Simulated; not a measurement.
**From LDA to G0W0: WSeS (P-3m1)**

Aim: the quasiparticle gap of WSeS (P-3m1), starting from LDA.

Calculated with an electronic-structure code; LDA, then G0W0 on it, plane waves, PAW.

### Step 1. Starting point

The structure is trigonal, space group P-3m1 (No. 164). The conventional cell has a = 3.248 Å, b = 3.248 Å, c = 13.459 Å, α = 90.00°, β = 90.00°, γ = 120.00°. Nearest to W lie 3 S at 2.42 Å and 3 Se at 2.53 Å. Nearest to Se lie 3 W at 2.53 Å. Nearest to S lie 3 W at 2.42 Å. Farther neighbours and most contacts between anions are not listed.

Coordinates:

```cif
data_structure
_symmetry_space_group_name_H-M 'P 1'
_symmetry_Int_Tables_number 1
_cell_length_a 3.2481
_cell_length_b 3.2481
_cell_length_c 13.4588
_cell_angle_alpha 90.000
_cell_angle_beta 90.000
_cell_angle_gamma 120.000
_cell_volume 122.97
loop_
_atom_site_label
_atom_site_type_symbol
_atom_site_fract_x
_atom_site_fract_y
_atom_site_fract_z
_atom_site_occupancy
W1 W 0.33333 0.66667 0.25685 1
W2 W 0.66667 0.33333 0.74315 1
Se3 Se 0.33333 0.66667 0.86928 1
Se4 Se 0.66667 0.33333 0.13072 1
S5 S 0.66667 0.33333 0.37024 1
S6 S 0.33333 0.66667 0.62976 1
```

The cell and positions are those that the Materials Project relaxed with its own functionals (PBE, PBE+U or r2SCAN), kept fixed. At the settings of the band run the largest force is still 0.34 eV/Å. Spin-orbit coupling is left out unless a step names it.

The logs state that the PAW files were generated under PBE.

### Step 2. Bands along the symmetry lines

Levels along a band path and on the mesh show where this functional puts the band edges.

This step: DFT, LDA, plane waves, PAW; PAW set soft_1.

input.yaml reads:

```yaml
crystal:
  lattice:
    - [3.2481130316, 0.0, 0.0]
    - [-1.6240565158, 2.8129483997, 0.0]
    - [0.0, 0.0, 13.4587627587]
  atoms:
    - { symbol: W, position: [0.33333333, 0.66666667, 0.25684664] }
    - { symbol: W, position: [0.66666667, 0.33333333, 0.74315336] }
    - { symbol: Se, position: [0.33333333, 0.66666667, 0.86927589] }
    - { symbol: Se, position: [0.66666667, 0.33333333, 0.13072411] }
    - { symbol: S, position: [0.66666667, 0.33333333, 0.37023793] }
    - { symbol: S, position: [0.33333333, 0.66666667, 0.62976207] }
kpoints:
  mp_grid: { grid: [12, 12, 2] }
  band_path:
    path:
      - [[0.0, 0.0, 0.0], [0.5, 0.0, 0.0], [0.33333333, 0.33333333, 0.0], [0.0, 0.0, 0.0], [0.0, 0.0, 0.5], [0.5, 0.0, 0.5], [0.33333333, 0.33333333, 0.5], [0.0, 0.0, 0.5]]
      - [[0.5, 0.0, 0.5], [0.5, 0.0, 0.0]]
      - [[0.33333333, 0.33333333, 0.5], [0.33333333, 0.33333333, 0.0]]
    npoints: 10
hamiltonian:
  xc: lda
  pseudopotentials: { kind: paw, paw: { folder: soft_1 }, xc_functional: pbe }
scf:
  occupations: { method: fermi_dirac, width: 0.02 }
  n_extra_bands: 6
output:
  eigenvalues: true
  forces: true
  stress: true
  write_density: true
  write_potential: true
  elf: true
  volumetric_format: npy
```

Started as:

```bash
dft run input.yaml --threads 4 --pin off --max-ram 138240MiB --backend cuda --events-out ev --progress --plain --runs-dir out --devices 1 --max-vram 26GiB
```

Numbers of over 12 decimals in the logs are rounded to 6 here.

The log of the run:

```text
scf.n_extra_bands = 6 over 36 filled bands (N_el = 72.0): the run solves 42 bands
GPUs: using 1 of 1 available (devices: 1).
Engine: dft, x86_64-unknown-linux-gnu
Pseudopotentials: kind: paw
Pseudopotential: W, paw, valence charge 14, recommended cutoff 420 eV (normal), soft_1/W.paw
Pseudopotential: Se, paw, valence charge 16, recommended cutoff 420 eV (normal), soft_1/Se.paw
Pseudopotential: S, paw, valence charge 6, recommended cutoff 420 eV (normal), soft_1/S.paw
Functional definition: SPW92
  exchange = slater_x
  correlation = pw_c
device memory: the entry about to start is reckoned to put 3.4 GiB on a device that reports 56.3 GiB free (of which the cap on the GPU budget leaves the run 26.0 GiB)
GPU FFT provider: cuFFT
GPU libraries: cuBLAS 13.8.2, cuFFT 12.4.0, cuSOLVER 12.3.4
Crystal: 6 atoms, lattice volume = 122.970 Å³
Basis set: ecut = 420 eV, 2457 PW (Γ)
Bands: 42, of which v1, the nominal top of the filled ones, is band 36 counted from 1 (35 counted from 0)
Symmetry: 12 space group operations
Space group: P-3m1 (ITA 164), of the structure as read, at distance tolerance 5.0e-5 Å
k-points: 38 of 288
Non-local potential: W, projectors of the file, l = 0: 3, l = 1: 2, l = 2: 2, l = 3: 1
Non-local potential: Se, projectors of the file, l = 0: 2, l = 1: 2, l = 2: 3, l = 3: 1
Non-local potential: S, projectors of the file, l = 0: 2, l = 1: 2, l = 2: 1
PAW form: soft (Blöchl's): semilocal exchange-correlation on the pseudo side does not see the compensation charge
PAW frozen core: W, regenerated for the run's functional, and the local potential with it (the file was generated under x = pbe(κ = 0.804, μ = 0.219515), c = pbe(β = 0.066725))
PAW frozen core: Se, regenerated for the run's functional, and the local potential with it (the file was generated under x = pbe(κ = 0.804, μ = 0.219515), c = pbe(β = 0.066725))
PAW frozen core: S, regenerated for the run's functional, and the local potential with it (the file was generated under x = pbe(κ = 0.804, μ = 0.219515), c = pbe(β = 0.066725))
PAW one-centre angular grid: W, 590 points (default); XC on 64 Gauss nodes
PAW one-centre angular grid: Se, 590 points (default); XC on 64 Gauss nodes
PAW one-centre angular grid: S, 110 points (default); XC on 64 Gauss nodes
Initial density: superposition of atomic densities (chi_scale 0.1, normalization cell, long waves kept (reshape's long-wave potential 0.13 eV rms))
Initial wavefunctions: pseudopotential atomic-orbital guess
GPU buffer pool allocated for 51840 grid points (all kernels)
GPU transforms: local potential and band sums: pruned to the plane-wave sphere, on 24×24×90
Functional: x = slater, c = lda
SCF iter   1: F=—  HF=-32772.542327 eV  |F-HF|=—  |Δ(HF+E_count)|=         —  Δρ=3.63e-2  dr2=5.95e0  ethr=3.10e-3  ⟨swp⟩=7.6  Hψ=6603  notcnv=0
preconditioner: auto → Resta (q_TF=auto, 2.495 Å⁻¹)  ε∞=7.2  [insulator: Δε(μ)=0.875 eV  Ē_g=8.093 eV  σ=0.020 eV  W_gap=1.00  n_scr=40 (ndim 8)  ℏωp=20.1 eV  f_vac=0.062  D(μ)=0.00/eV (n_scr^D=0)  ε∞_Penn≈7.2]
SCF iter   2: F=—  HF=-32771.665407 eV  |F-HF|=—  |Δ(HF+E_count)|=   8.77e-1  Δρ=2.16e-2  dr2=9.10e-1  ethr=3.10e-3  ⟨swp⟩=3.0  Hψ=2547  notcnv=0
SCF iter   3: F=—  HF=-32771.422911 eV  |F-HF|=—  |Δ(HF+E_count)|=   2.42e-1  Δρ=7.95e-3  dr2=2.62e-1  ethr=1.26e-3  ⟨swp⟩=2.4  Hψ=2392  notcnv=0
SCF iter   4: F=—  HF=-32771.369665 eV  |F-HF|=—  |Δ(HF+E_count)|=   5.32e-2  Δρ=2.39e-3  dr2=1.15e-2  ethr=3.64e-4  ⟨swp⟩=3.0  Hψ=2721  notcnv=0
SCF iter   5: F=—  HF=-32771.366867 eV  |F-HF|=—  |Δ(HF+E_count)|=   2.80e-3  Δρ=1.04e-3  dr2=2.77e-3  ethr=1.60e-5  ⟨swp⟩=2.1  Hψ=3120  notcnv=0
SCF iter   6: F=—  HF=-32771.366616 eV  |F-HF|=—  |Δ(HF+E_count)|=   2.50e-4  Δρ=3.68e-4  dr2=2.12e-4  ethr=3.85e-6  ⟨swp⟩=2.0  Hψ=2855  notcnv=0
SCF iter   7: F=—  HF=-32771.366636 eV  |F-HF|=—  |Δ(HF+E_count)|=   1.97e-5  Δρ=1.42e-4  dr2=6.63e-5  ethr=2.94e-7  ⟨swp⟩=2.4  Hψ=2941  notcnv=0
SCF iter   8: F=—  HF=-32771.366804 eV  |F-HF|=—  |Δ(HF+E_count)|=   1.68e-4  Δρ=4.96e-5  dr2=5.04e-6  ethr=9.21e-8  ⟨swp⟩=2.0  Hψ=2801  notcnv=0
SCF iter   9: F=—  HF=-32771.366805 eV  |F-HF|=—  |Δ(HF+E_count)|=   1.65e-6  Δρ=1.56e-5  dr2=5.75e-7  ethr=7.01e-9  ⟨swp⟩=2.1  Hψ=3031  notcnv=0
SCF iter  10: F=-32771.366805 eV  HF=-32771.366805 eV  |F-HF|=4.93e-9  |Δ(HF+E_count)|=   1.09e-7  Δρ=3.54e-6  dr2=1.76e-8  ethr=1.39e-10  ⟨swp⟩=12.2  Hψ=14821  notcnv=0
SCF 1 converged in 10 iterations: F = -32771.366805 eV  dr2 = 1.76e-8
  greatest PAW one-centre occupation: 1.000 electrons in one spin orbital (limit 2), on the Se atom at site 2 (counted from 0), in its partial waves of l = 2
device memory: the entry about to start is reckoned to put 5.5 GiB on a device that reports 55.7 GiB free (of which the cap on the GPU budget leaves the run 26.0 GiB)
NSCF: frozen V_eff on 93 k-points, pencils in batches of 32, up to order 188
SCF converged after 10 iterations
Free energy (F): -32771.366805 eV
Harris-Foulkes:  -32771.366805 eV  (|F-HF|=4.93e-9)
Internal energy: -32771.366805 eV  (E = F + TS)
E sigma→0 (E₀):  -32771.366805 eV
Fermi energy:    11.059567 eV
--- Per-component energies (eV) ---
  E_band       = -1168.798766
  E_kinetic    = 1279.453067
  E_local      = -10873.123195  (includes V_loc(G=0)·N_el)
  E_nonlocal   = -668.198050
  E_hartree    = 5323.578909
  E_xc         = -878.052048
  E_vxc        = -810.645928  (∫ρ·V_xc dr)
  E_paw        = -21894.133207  (= ΣΔE_a)
  E_vpaw       = -743.440122  (= ΣTr[D̂ρ^β])
  E_aug_tail   = -0.000454  (compensation charges beyond the density's cutoff)
  E_ewald      = -5066.199442
  E_core_change = 5.307614  (= ΣΔE_core)
  E_smearing   = -0.000000  (= −TS)
  E_closure    = 0.000000  (closes the sum)
  Σ components = -32771.366805   (vs F -32771.366805, Δ=0.00e0)
--- Forces (eV/Å), atoms counted from 1 ---
  atom   1  W     -0.00000000     0.00000000     0.02256050
  atom   2  W     -0.00000000    -0.00000000    -0.02256050
  atom   3  Se    -0.00000000     0.00000000    -0.31209630
  atom   4  Se     0.00000000    -0.00000000     0.31209630
  atom   5  S     -0.00000000    -0.00000000    -0.33704659
  atom   6  S      0.00000000     0.00000000     0.33704659
  max |Σ_I F_I| component: 5.55e-17 eV/Å
--- Stress (GPa, compression-positive) ---
       -5.877721       0.000000      -0.000000
       -0.000000      -5.877721       0.000000
       -0.000000       0.000000      -4.253876
  P = ⅓ Tr σ = -5.3364 GPa (-53.364 kbar)
--- Band table (eV; the first three rows and the last of 38) ---
  k-point 0: bands = [... 32 lower, 8.7954, 8.8372, 9.6851, 10.5556, 13.0184, 13.0184, 13.0320, 13.0320, ... 2 higher]
  k-point 1: bands = [... 32 lower, 8.7884, 8.7884, 10.0759, 10.4426, 13.0165, 13.0165, 13.0316, 13.0316, ... 2 higher]
  k-point 2: bands = [... 32 lower, 8.7209, 9.1799, 9.6985, 10.4055, 12.8094, 12.8644, 12.9107, 13.0484, ... 2 higher]
  k-point 37: bands = [... 32 lower, 7.8327, 7.8327, 10.0434, 10.1050, 11.7501, 11.7501, 13.0983, 13.2140, ... 2 higher]
```

Elapsed: 7.2 s, on 1 × NVIDIA H100 80GB HBM3 (shared by 3 runs) with 4 threads of AMD EPYC 7R13 (Zen 3), shared host; peak memory 0.99 GiB.

Numbers from this step:

* pressure: -5.336 GPa
* filled bands: 36
* gap: 1.044 eV
* valence top at: Γ
* conduction bottom at: k = (0.167, 0.167, 0.000)
* least direct gap: 1.609 eV

Over mesh and path the gap is 1.044 eV, from k = Γ to k = (0.167, 0.167, 0.000). The least direct gap found is 1.609 eV, at k = (0.333, 0.333, 0.000). The pressure in this cell is -5 GPa; the cell is kept.

Electronic bands along the path, in eV, zero at the top of the highest nominally filled band:

| point | band 33 | band 34 | band 35 | band 36 | band 37 | band 38 | band 39 | band 40 |
| --- | --- | --- | --- | --- | --- | --- | --- | --- |
| Γ | -1.76 | -1.72 | -0.87 | 0.00 | 2.46 | 2.46 | 2.48 | 2.48 |
| halfway | -2.09 | -1.78 | -1.29 | -1.18 | 1.31 | 2.00 | 2.07 | 2.11 |
| M | -1.52 | -1.42 | -1.38 | -1.29 | 2.12 | 2.14 | 2.40 | 2.55 |
| halfway | -2.60 | -2.42 | -0.91 | -0.76 | 1.80 | 1.86 | 2.64 | 2.79 |
| K | -2.67 | -2.67 | -0.54 | -0.41 | 1.20 | 1.20 | 2.26 | 3.03 |
| halfway | -1.93 | -1.67 | -1.17 | -1.14 | 1.04 | 1.71 | 2.00 | 2.21 |
| Γ | -1.76 | -1.72 | -0.87 | 0.00 | 2.46 | 2.46 | 2.48 | 2.48 |
| halfway | -1.76 | -1.76 | -0.66 | -0.04 | 2.46 | 2.46 | 2.48 | 2.48 |
| A | -1.77 | -1.77 | -0.48 | -0.11 | 2.46 | 2.46 | 2.48 | 2.48 |
| halfway | -2.10 | -1.98 | -1.28 | -1.18 | 1.51 | 1.81 | 2.04 | 2.06 |
| L | -1.49 | -1.46 | -1.36 | -1.31 | 2.13 | 2.13 | 2.47 | 2.51 |
| halfway | -2.54 | -2.52 | -0.84 | -0.82 | 1.81 | 1.85 | 2.64 | 2.79 |
| H | -2.72 | -2.72 | -0.51 | -0.45 | 1.19 | 1.19 | 2.54 | 2.66 |
| halfway | -1.89 | -1.76 | -1.16 | -1.16 | 1.24 | 1.49 | 2.06 | 2.21 |
| A | -1.77 | -1.77 | -0.48 | -0.11 | 2.46 | 2.46 | 2.48 | 2.48 |
| jump to L | -1.49 | -1.46 | -1.36 | -1.31 | 2.13 | 2.13 | 2.47 | 2.51 |
| halfway | -1.51 | -1.44 | -1.37 | -1.30 | 2.12 | 2.14 | 2.43 | 2.54 |
| M | -1.52 | -1.42 | -1.38 | -1.29 | 2.12 | 2.14 | 2.40 | 2.55 |
| jump to H | -2.72 | -2.72 | -0.51 | -0.45 | 1.19 | 1.19 | 2.54 | 2.66 |
| halfway | -2.70 | -2.70 | -0.53 | -0.43 | 1.19 | 1.19 | 2.35 | 2.89 |
| K | -2.67 | -2.67 | -0.54 | -0.41 | 1.20 | 1.20 | 2.26 | 3.03 |

Electrostatic potential energy in the ac plane at fractional y = 0.333, with atoms of W and Se and S within 0.2 Å of it. With pseudopotentials it is smooth inside the atoms' cores, unlike the true potential.

Values in eV, 24 rows by 14 columns, each cell a mean:
```
 15  14  14  14  14  15  15  15  15  15  15  15  15  15
 12  11  10  10  11  12  13  14  14  15  15  14  14  13
  7   3   1   1   4   8  11  13  13  14  14  13  12  10
  6   3   1   2   4   8   9  10  10   9   9  10  10   9
  8   9   9   9   8   6   1  -7 -14 -17 -16 -11  -3   4
  3   9  11  10   6  -4 -20 -31 -34 -34 -34 -34 -27 -12
  4   9  11  10   7  -4 -20 -31 -34 -34 -34 -33 -27 -12
  8   9   9   9   8   6   1  -6 -13 -16 -15 -10  -2   4
  8   6   4   4   7   9  10  11  10  10  10  11  11  10
 11   9   7   8   9  12  13  14  14  15  15  14  14  13
 14  14  14  14  14  15  15  15  16  16  16  15  15  15
 16  16  16  16  16  16  16  16  16  16  16  16  16  16
 16  16  16  16  16  15  15  15  14  14  14  14  15  15
 14  15  15  15  14  12   9   3  -4  -8  -7  -1   6  11
 10  13  14  14  12   6  -8 -26 -30 -27 -28 -30 -18   0
  9  11  11  11  10   5  -7 -24 -30 -28 -29 -29 -16   1
  6   4   3   3   5   7   6   3  -2  -5  -4   0   5   7
  0  -5  -8  -7  -3   3   7   9  10  11  11  10   9   6
  4   1  -1  -1   2   5   8   8   8   7   8   8   8   7
  8   9   9   9   9   6   0  -5  -6  -5  -5  -6  -3   4
  7  11  12  12   9   1  -8  -3  11  15  14   5  -7  -5
  9  12  13  13  11   5  -3  -6   0   4   3  -3  -6   1
 13  14  14  14  14  13  10   7   4   3   3   6   9  12
 15  15  15  15  15  15  15  14  14  14  14  14  15  15
```
Columns run along a (3.2 Å; values clipped at the 3rd and 97th percentile), rows up along c (13.5 Å). Atoms in or near the plane, at fractional coordinates: W at (0.67, 0.74), Se at (0.67, 0.13), S at (0.67, 0.37).

ELF in the ac plane at fractional y = 0.333, with atoms of W and Se and S within 0.2 Å of it. It is the smooth field of the valence electrons, not physical close to the nuclei.

Ten even steps from '0' (0.01) to '9' (0.93), each cell a mean:
```
12332210000000000
56777653100000124
77777765321111245
67777765432222346
45555533334554323
22333224675446753
22333224675446753
45666543234544323
77777765422222346
67887764311001135
45666532000000012
00110000000000000
10000013567887642
52000368999999998
74112578863224788
64212578863124788
32111235676667765
22333222222222222
22222223444444443
53212467776556777
74213578752113678
64112578876667888
41000257899999986
00000001234554321
```
Columns run along a (3.2 Å), rows up along c (13.5 Å). Atoms in or near the plane, at fractional coordinates: W at (0.67, 0.74), Se at (0.67, 0.13), S at (0.67, 0.37).

(Part 1 of 2 ends here.)

[Paths, hosts, dates, memory and timing lines, banners, echoed tables and standing remarks are left out of the program output.]

[Logs are printed without paths, hosts, clocks, repeated set-up lines and the standing remarks that a program may print on its own settings, such as how far it seeks lower states.]

[Runs of the session that timed out or met a known fault of the program may be left out.]

[Cells called generated may have been cut or substituted from an entry of the Crystallography Open Database or the Materials Project.]

[Hosts, paths, dates, database ids (printed as entryN), source tags and the programs' standing remarks are cut or masked in the printed files.]

[Where an RPA ε∞ is given, it is that of the G0W0 mesh and is not shown converged in it. Names of k-points follow the symmetry that the program found, which can be lower than the space group named. Band edges on a path are those of the sampled points; other points can move an edge, and change direct to indirect where valleys lie close.]

[Hybrid gaps are those of their k-mesh and are not shown converged in it.]
